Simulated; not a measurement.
# Polarity and tunnelling in TaN/SiC/NbB2, part 5 of 6

Aim: does the conductance of TaN/SiC/NbB2 change when the barrier's polarity is reversed? The lower electrode is TaN rock salt(111), the upper one NbB2 AlB2(0001); the barrier is SiC wurtzite(0001) (whole bilayers). In the first transport cell, after relaxation, the nearest pair of electrode and barrier is Ta–C at 2.15 Å, along the normal, at the lower face and Nb–C at 2.67 Å, along the normal, at the upper one. All share a net of side 3.125 Å, which strains the lower electrode by +0.0 %, the upper one by +0.5 % and the barrier by +1.1 %, against typed lattice constants near PBE's. The first steps treat the bulk electrodes alone.

PBE DFT, plane waves, PAW files (the session's first sound run).

So far, transmission at the Fermi level (a spin, zone mean): step 5 (the open system: T(E), polarity C face on the lower electrode, gap between the …) 0.0146; step 6 (conductance on a fine mesh, polarity C face on the lower electrode, gap between …) 0.00938. Also channels of the lower lead: step 5 1.88; step 6 1.85.

**8. Transmission over a wide range of energy, polarity Si face on the lower electrode, gap between the electrodes 12.79 Å**

This step: PBE DFT, plane waves, PAW files; ballistic transmission by layer matching between semi-infinite leads.

System of this step: TaN/SiC/NbB2. The cell holds 45 atoms: 8 Ta, 7 N, 4 Si, 4 C, 8 Nb and 14 B. Cell: a = 3.125 Å, b = 3.125 Å, c = 67.721 Å, α = 90.0°, β = 90.0°, γ = 120.0°. Regions: left electrode, 15 atoms (8 Ta and 7 N); barrier, 8 atoms (4 Si and 4 C); right electrode, 22 atoms (8 Nb and 14 B). Vacuum lies along c.

A wide window again for the changed junction, to set beside the first polarity.

File input.yaml:

```yaml
crystal:
  lattice:
    - [3.125, 0.0, 0.0]
    - [-1.5625, 2.7063293868, 0.0]
    - [0.0, 0.0, 67.7207730523]
  atoms:
    - { symbol: Ta, position: [0.33333333, 0.66666667, 0.1033656245] }
    - { symbol: "N", position: [0.66666667, 0.33333333, 0.1221642218] }
    - { symbol: Ta, position: [0.0, 0.0, 0.1409628191] }
    - { symbol: "N", position: [0.33333333, 0.66666667, 0.1597614164] }
    - { symbol: Ta, position: [0.66666667, 0.33333333, 0.1785600138] }
    - { symbol: "N", position: [0.0, 0.0, 0.1973586111] }
    - { symbol: Ta, position: [0.33333333, 0.66666667, 0.2161572084] }
    - { symbol: "N", position: [0.66666667, 0.33333333, 0.2349558057] }
    - { symbol: Ta, position: [0.0, 0.0, 0.253754403] }
    - { symbol: "N", position: [0.33333333, 0.66666667, 0.2725530003] }
    - { symbol: Ta, position: [0.66666667, 0.33333333, 0.2913515976] }
    - { symbol: "N", position: [0.0, 0.0, 0.3101501949] }
    - { symbol: Ta, position: [0.33333333, 0.66666667, 0.3289487922] }
    - { symbol: "N", position: [0.66666667, 0.33333333, 0.3477473895] }
    - { symbol: Ta, position: [0.0, 0.0, 0.3660553053] }
    - { symbol: Si, position: [0.33333333, 0.66666667, 0.4010265537] }
    - { symbol: C, position: [0.66666667, 0.33333333, 0.4111253834] }
    - { symbol: Si, position: [0.66666667, 0.33333333, 0.4395108351] }
    - { symbol: C, position: [0.33333333, 0.66666667, 0.4484714499] }
    - { symbol: Si, position: [0.33333333, 0.66666667, 0.4768910157] }
    - { symbol: C, position: [0.66666667, 0.33333333, 0.4857843698] }
    - { symbol: Si, position: [0.66666667, 0.33333333, 0.514413704] }
    - { symbol: C, position: [0.33333333, 0.66666667, 0.5229226145] }
    - { symbol: Nb, position: [0.33333333, 0.66666667, 0.5548987813] }
    - { symbol: B, position: [0.66666667, 0.33333333, 0.578313758] }
    - { symbol: B, position: [0.0, 0.0, 0.578313758] }
    - { symbol: Nb, position: [0.33333333, 0.66666667, 0.6027999593] }
    - { symbol: B, position: [0.66666667, 0.33333333, 0.6272861607] }
    - { symbol: B, position: [0.0, 0.0, 0.6272861607] }
    - { symbol: Nb, position: [0.33333333, 0.66666667, 0.651772362] }
    - { symbol: B, position: [0.66666667, 0.33333333, 0.6762585634] }
    - { symbol: B, position: [0.0, 0.0, 0.6762585634] }
    - { symbol: Nb, position: [0.33333333, 0.66666667, 0.7007447647] }
    - { symbol: B, position: [0.66666667, 0.33333333, 0.725230966] }
    - { symbol: B, position: [0.0, 0.0, 0.725230966] }
    - { symbol: Nb, position: [0.33333333, 0.66666667, 0.7497171674] }
    - { symbol: B, position: [0.66666667, 0.33333333, 0.7742033687] }
    - { symbol: B, position: [0.0, 0.0, 0.7742033687] }
    - { symbol: Nb, position: [0.33333333, 0.66666667, 0.7986895701] }
    - { symbol: B, position: [0.66666667, 0.33333333, 0.8231757714] }
    - { symbol: B, position: [0.0, 0.0, 0.8231757714] }
    - { symbol: Nb, position: [0.33333333, 0.66666667, 0.8476619728] }
    - { symbol: B, position: [0.66666667, 0.33333333, 0.8721481741] }
    - { symbol: B, position: [0.0, 0.0, 0.8721481741] }
    - { symbol: Nb, position: [0.33333333, 0.66666667, 0.8966343755] }
kpoints:
  mp_grid: { grid: [12, 12, 1] }
scf:
  occupations: { method: fermi_dirac, width: 0.1 }
  max_iter: 150
hamiltonian:
  xc: pbe
output:
  transmission:
    kmesh: [12, 12]
    e_range: [-3, 3]
    de: 0.1
    leads: [[6, 8], [33, 36]]
  dos: { projected: true, e_range: [-6, 5], de: 0.05 }
  write_potential: true
  write_density: true
  volumetric_format: npy
```

On the command line:

```sh
$ dft run input.yaml --threads 4 --pin off --max-ram 10240MiB --backend cpu --events-out ev --progress --plain --runs-dir out
```

Numbers of over 12 decimals in the logs are rounded to 6 here.

The log of the run:

```text
[...]
Crystal: 45 atoms, lattice volume = 572.733 Å³
Basis set: ecut = 420 eV, 11111 PW (Γ)
Bands: 204, of which v1, the nominal top of the filled ones, is band 159 counted from 1 (158 counted from 0)
Symmetry: 6 space group operations
[...]
k-points: 19 of 144 (time reversal used)
[...]
SCF iter   1: F=—  HF=-124319.912267 eV  |F-HF|=—  |Δ(HF+E_count)|=         —  Δρ=1.57e-2  dr2=6.73e2  ethr=1.77e-3  ⟨swp⟩=8.7  Hψ=19533  notcnv=0  defer=26
[...]
SCF iter  10: F=-124318.833977 eV  HF=-124318.833977 eV  |F-HF|=2.11e-8  |Δ(HF+E_count)|=   5.14e-9  Δρ=9.14e-7  dr2=2.34e-8  ethr=3.15e-11  ⟨swp⟩=13.4  Hψ=12289  notcnv=0
SCF 1 converged in 10 iterations: F = -124318.833977 eV  dr2 = 2.34e-8
[...]
transmission: 120 of 1178 steps passed
transmission: 236 of 1178 steps passed
[...]
transmission: 1178 of 1178 steps passed
[...]
SCF converged after 10 iterations
Free energy (F): -124318.833977 eV
[...]
Internal energy: -124318.249387 eV  (E = F + TS)
E sigma→0 (E₀):  -124318.541682 eV
Entropy (-TS):   -0.584590 eV (-12.991 meV/atom)
Fermi energy:    13.673065 eV
[...]
--- Band table (eV; the first three rows and the last of 19) ---
  k-point 0: bands = [... 155 lower, 12.7156, 12.7568, 12.8941, 12.8941, 12.9346, 13.0553, 13.1074, 13.1074, ... 41 higher]
  k-point 1: bands = [... 155 lower, 12.8323, 12.8654, 12.9231, 12.9314, 12.9637, 13.0375, 13.1875, 13.1905, ... 41 higher]
  k-point 2: bands = [... 155 lower, 13.0424, 13.0669, 13.1892, 13.2795, 13.3090, 13.3887, 13.4085, 13.4696, ... 41 higher]
  k-point 18: bands = [... 155 lower, 13.3566, 13.7426, 13.8037, 13.9194, 13.9454, 13.9502, 14.2281, 14.2888, ... 41 higher]
--- Transmission ---
  basis      : 73 plane waves across, 62 finite elements along
  points     : 19, standing for a mesh of 12 x 12
[...]
channels       : 1.875000e0 a spin
[...]
slowest decay  : 0.0251 /Å at (0.3333, 0.3333)
[...]
channels       : 1.326389e0 a spin
[...]
slowest decay  : 0.0439 /Å at (0.3333, 0.3333)
  junction   : crystal 0 to crystal 1, 17.06 to 47.20 Å
    transmission   : 1.734813e-2 a spin
[...]
```

Elapsed: 2.9 min, on 4 threads of Arm Neoverse V2, shared host; peak memory 4.1 GiB.

This step gave:

```yaml
free_energy: -124318.8340 eV
fermi_energy: 13.67 eV
transmission_at_the_fermi_level_a_spin_zone_mean: 0.01735
channels_of_the_lower_lead: 1.875
channels_of_the_upper_lead: 1.326
potential_step_in_the_lower_lead: 23.3 meV
potential_step_in_the_upper_lead: 4.3 meV
```

One spin. The transmission, zone mean by energy, zero at the Fermi level:

```csv
energy (eV),"transmission, zone mean"
-3.00,0.0443
-2.90,0.0795
-2.80,0.0615
-2.70,0.0445
-2.50,0.0241
-2.40,0.0226
-2.20,0.0867
-2.00,0.0723
-1.90,0.0350
-1.70,0.0199
-1.50,0.0147
-1.40,0.0277
-1.20,0.0549
-1.10,0.110
-1.00,0.113
-0.90,0.0894
-0.70,0.0426
-0.60,0.0365
-0.40,0.0259
-0.20,0.0979
-0.10,0.0164
0.00,0.0173
0.10,0.0190
0.20,0.0590
0.40,0.00486
0.60,0.00482
0.70,0.00586
0.90,0.00328
1.10,0.00282
1.20,0.00294
1.40,0.00306
1.50,0.00349
1.70,0.00395
1.90,0.00355
2.00,0.00344
2.20,0.00385
2.40,0.0185
2.50,0.0140
2.70,0.0309
2.80,0.0500
2.90,0.0918
3.00,0.0630
```

One spin. Table of open channels, zone mean by energy, zero at the Fermi level:

| energy (eV) | lower lead | upper lead |
| --- | --- | --- |
| -3.00 | 0.646 | 0.688 |
| -2.80 | 0.729 | 0.729 |
| -2.60 | 0.729 | 0.646 |
| -2.40 | 0.854 | 0.521 |
| -2.20 | 0.938 | 0.396 |
| -2.00 | 1.12 | 0.229 |
| -1.80 | 1.25 | 0.271 |
| -1.60 | 1.33 | 0.354 |
| -1.30 | 1.38 | 0.521 |
| -1.10 | 1.46 | 0.785 |
| -0.90 | 1.58 | 0.743 |
| -0.70 | 1.67 | 0.993 |
| -0.50 | 1.67 | 1.08 |
| -0.30 | 1.88 | 1.20 |
| -0.10 | 1.88 | 1.33 |
| 0.00 | 1.88 | 1.33 |
| 0.10 | 1.89 | 1.35 |
| 0.30 | 1.93 | 1.52 |
| 0.50 | 1.72 | 1.88 |
| 0.70 | 2.14 | 1.96 |
| 0.90 | 2.39 | 2.03 |
| 1.10 | 2.39 | 2.09 |
| 1.30 | 2.60 | 2.20 |
| 1.60 | 2.94 | 1.78 |
| 1.80 | 3.23 | 1.89 |
| 2.00 | 3.31 | 1.97 |
| 2.20 | 2.79 | 2.19 |
| 2.40 | 2.71 | 2.02 |
| 2.60 | 2.42 | 2.17 |
| 2.80 | 2.25 | 2.17 |
| 3.00 | 2.29 | 1.81 |

Transmission over k1 and k2. At 0.0000 eV from the Fermi level.

Ten even steps from '0' (0.0000) to '9' (0.0609):
```
008118000220
380505083202
315044051322
310410140130
085409904580
000019091000
008540990458
303104101401
322315044051
320238050508
002200081180
003330003330
```
Columns: k1 (b1) from -0.5 to 0.417; rows upwards: k2 (b2) from -0.5 to 0.417.

Open channels of the lower lead over k1 and k2. At 0.0000 eV from the Fermi level.

Ten even steps from '0' (0.00) to '9' (3.00):
```
336666333663
363636363606
666999966666
363999993633
366999999663
333999999933
336699999966
333639999936
666666999966
360636363636
336633366663
333633333633
```
Columns: k1 (b1) from -0.5 to 0.417; rows upwards: k2 (b2) from -0.5 to 0.417.

Open channels of the upper lead over k1 and k2. At 0.0000 eV from the Fermi level.

Ten even steps from '0' (0.00) to '9' (5.00):
```
202222022222
220424022202
424444442422
222462642222
224426624422
000466966400
222442662442
222224626422
422424444442
220222042402
222222022220
022422022422
```
Columns: k1 (b1) from -0.5 to 0.417; rows upwards: k2 (b2) from -0.5 to 0.417.

Projected DOS an atom over height of the atomic layer and energy from the Fermi level. Layers: Ta N Ta N Ta N Ta N Ta N Ta N Ta N Ta Si C Si C Si C Si C Nb B2 Nb B2 Nb B2 Nb B2 Nb B2 Nb B2 Nb B2 Nb; projections on atoms miss part of the total, and the computed bands can run out at the top of the range; a column is the mean of 3 neighbouring layers, the last of those left over.

Ten even steps from '0' (0.01 states/eV) to '9' (1.37 states/eV), each cell a mean:
```
6464410346364
7474600147473
9696800137474
8474700235356
6353600135357
5242500225355
4232400324345
4232510413235
5232300312127
5222201112127
3121212201012
3121213400001
3121334411012
1010234411112
1110234422133
0000134423232
0000123344353
0000023345453
0000033357663
0111011133332
2323222233232
3434322132232
```
Columns: height of the atomic layer (Å) from 8.27 to 59.9 (not evenly spaced); rows upwards: energy from the Fermi level (eV) from -6 to 3.

At the Fermi level the transmission is 0.017, as a zone mean for one spin on this coarse mesh. At the Fermi level the layers of this cell's barrier hold from 0.026 to 0.29 states an eV and atom. In the worse lead the potential repeats within 23 meV, which the program lets pass.

**9. Conductance on a fine mesh, polarity Si face on the lower electrode, gap between the electrodes 12.79 Å**

The conductance of the changed junction, on the mesh and energies of the first conductance run.

input.yaml, as its differences from that of step 8:

```diff
@@ -60,9 +60,5 @@
   transmission:
-    kmesh: [12, 12]
-    e_range: [-3, 3]
-    de: 0.1
+    kmesh: [30, 30]
+    e_range: [-0.26, 0.27]
+    de: 0.0375
     leads: [[6, 8], [33, 36]]
-  dos: { projected: true, e_range: [-6, 5], de: 0.05 }
-  write_potential: true
-  write_density: true
-  volumetric_format: npy
```

The log of the run:

```text
[...]
Crystal: 45 atoms, lattice volume = 572.733 Å³
Basis set: ecut = 420 eV, 11111 PW (Γ)
Bands: 204, of which v1, the nominal top of the filled ones, is band 159 counted from 1 (158 counted from 0)
Symmetry: 6 space group operations
[...]
k-points: 19 of 144 (time reversal used)
[...]
SCF iter   1: F=—  HF=-124319.912267 eV  |F-HF|=—  |Δ(HF+E_count)|=         —  Δρ=1.57e-2  dr2=6.73e2  ethr=1.77e-3  ⟨swp⟩=8.7  Hψ=19533  notcnv=0  defer=26
[...]
SCF iter  10: F=-124318.833977 eV  HF=-124318.833977 eV  |F-HF|=2.11e-8  |Δ(HF+E_count)|=   5.14e-9  Δρ=9.14e-7  dr2=2.34e-8  ethr=3.15e-11  ⟨swp⟩=13.4  Hψ=12289  notcnv=0
SCF 1 converged in 10 iterations: F = -124318.833977 eV  dr2 = 2.34e-8
[...]
transmission: 504 of 5005 steps passed
transmission: 1003 of 5005 steps passed
[...]
transmission: 5005 of 5005 steps passed
SCF converged after 10 iterations
Free energy (F): -124318.833977 eV
[...]
Internal energy: -124318.249387 eV  (E = F + TS)
E sigma→0 (E₀):  -124318.541682 eV
Entropy (-TS):   -0.584590 eV (-12.991 meV/atom)
Fermi energy:    13.673065 eV
[...]
--- Band table (eV; the first three rows and the last of 19) ---
  k-point 0: bands = [... 155 lower, 12.7156, 12.7568, 12.8941, 12.8941, 12.9346, 13.0553, 13.1074, 13.1074, ... 41 higher]
  k-point 1: bands = [... 155 lower, 12.8323, 12.8654, 12.9231, 12.9314, 12.9637, 13.0375, 13.1875, 13.1905, ... 41 higher]
  k-point 2: bands = [... 155 lower, 13.0424, 13.0669, 13.1892, 13.2795, 13.3090, 13.3887, 13.4085, 13.4696, ... 41 higher]
  k-point 18: bands = [... 155 lower, 13.3566, 13.7426, 13.8037, 13.9194, 13.9454, 13.9502, 14.2281, 14.2888, ... 41 higher]
--- Transmission ---
  basis      : 73 plane waves across, 55 finite elements along
  points     : 91, standing for a mesh of 30 x 30
[...]
filled         : 13.3 meV under the level at which it is neutral
    channels       : 1.846667e0 a spin
[...]
slowest decay  : 0.0254 /Å at (0.3333, 0.3333)
[...]
filled         : 13.9 meV under the level at which it is neutral
    channels       : 1.332222e0 a spin
[...]
slowest decay  : 0.0416 /Å at (0.3333, 0.3333)
  junction   : crystal 0 to crystal 1, 17.06 to 47.20 Å
    transmission   : 2.216127e-2 a spin
[...]
resistance     : 4.0991e-2 Ω µm² beyond half of each lead's own
```

Wall time 3.7 min (4 threads); peak memory 3.5 GiB; 14 min of CPU time.

Numbers from this step:

* transmission at the Fermi level (a spin, zone mean): 0.02216
* channels of the lower lead: 1.847
* channels of the upper lead: 1.332
* junction conductance: 2.40e13 S/m²
* error estimates by source, in the log's order: 3.2, 0.3, 19.2, 36.7, 1.6 %
* resistance-area product beyond the leads: 0.04099 Ω um²

One spin. Transmission, zone mean against energy, zero at the Fermi level:

```csv
energy (eV),"transmission, zone mean"
-0.260,0.0336
-0.223,0.0389
-0.185,0.0283
-0.147,0.0385
-0.110,0.0302
-0.072,0.0262
-0.035,0.0291
0.003,0.0222
0.040,0.0221
0.077,0.0353
0.115,0.0263
0.152,0.0268
0.190,0.0206
0.228,0.0169
0.265,0.0156
```

One spin. Table of open channels, zone mean by energy, zero at the Fermi level:

| energy (eV) | lower lead | upper lead |
| --- | --- | --- |
| -0.260 | 1.83 | 1.15 |
| -0.223 | 1.84 | 1.16 |
| -0.185 | 1.87 | 1.19 |
| -0.147 | 1.8 | 1.25 |
| -0.110 | 1.88 | 1.31 |
| -0.072 | 1.83 | 1.32 |
| -0.035 | 1.83 | 1.35 |
| 0.003 | 1.85 | 1.33 |
| 0.040 | 1.85 | 1.32 |
| 0.077 | 1.81 | 1.40 |
| 0.115 | 1.82 | 1.40 |
| 0.152 | 1.88 | 1.46 |
| 0.190 | 1.86 | 1.43 |
| 0.228 | 1.86 | 1.48 |
| 0.265 | 1.87 | 1.54 |

Transmission over k1 and k2. At 0.0025 eV from the Fermi level.

Values, 12 rows by 16 columns, each cell a mean:
```
0.000 0.000 0.017 0.073 0.013 0.021 0.064 0.011 0.000 0.001 0.004 0.015 0.022 0.019 0.007 0.002
0.011 0.027 0.014 0.081 0.028 0.007 0.057 0.057 0.000 0.031 0.012 0.017 0.011 0.005 0.012 0.012
0.017 0.077 0.080 0.016 0.017 0.016 0.015 0.020 0.006 0.099 0.065 0.016 0.023 0.013 0.013 0.023
0.018 0.009 0.008 0.017 0.010 0.008 0.013 0.016 0.007 0.018 0.012 0.006 0.014 0.019 0.010 0.013
0.006 0.090 0.064 0.020 0.009 0.017 0.039 0.023 0.046 0.007 0.011 0.019 0.071 0.086 0.002 0.002
0.000 0.009 0.027 0.013 0.007 0.017 0.041 0.017 0.014 0.036 0.024 0.010 0.021 0.025 0.000 0.000
0.001 0.001 0.019 0.084 0.027 0.013 0.017 0.020 0.027 0.033 0.022 0.010 0.018 0.033 0.081 0.004
0.006 0.004 0.010 0.073 0.021 0.010 0.011 0.017 0.033 0.021 0.029 0.009 0.014 0.014 0.045 0.046
0.023 0.015 0.016 0.021 0.014 0.010 0.028 0.023 0.006 0.008 0.007 0.010 0.016 0.024 0.019 0.012
0.023 0.018 0.005 0.013 0.020 0.027 0.098 0.065 0.006 0.028 0.013 0.018 0.023 0.019 0.110 0.049
0.002 0.009 0.012 0.012 0.016 0.006 0.003 0.001 0.000 0.110 0.049 0.008 0.065 0.091 0.000 0.002
0.000 0.002 0.010 0.022 0.022 0.013 0.002 0.000 0.000 0.004 0.030 0.015 0.024 0.029 0.002 0.000
```
Columns: k1 (b1) from -0.5 to 0.467; rows upwards: k2 (b2) from -0.5 to 0.467.

G = 2.4e13 S/m² (1/G = 0.0417 Ω µm²), 3.2 times the step before of this kind. The largest error estimate is 37 %, from the leads' potential steps. In the worse lead the potential repeats within 23 meV, which the program lets pass, though it still puts 37 % of error on the junction's conductance through them.

**10. Electroresistance**

This step: Tunnel electroresistance (G_up - G_down) / G_down from the conductances of both polarities, PBE DFT, plane waves, PAW files.

No new run: the two polarities are divided.

This step gave:

```
conductance, first polarity (S/m²)  : 7.46e12
conductance, second polarity (S/m²) : 2.40e13
electroresistance                   : -69 %
```

The two conductances carry error estimates of up to 48 % and 37 %, which the ratio inherits.

(Part 5 of 6 ends here.)

[Logs are printed without paths, hosts, clocks, repeated set-up lines and the standing remarks that a program may print on its own settings, such as how far it seeks lower states.]

[Hosts, paths, dates, database ids (printed as entryN), source tags and the programs' standing remarks are cut or masked in the printed files.]
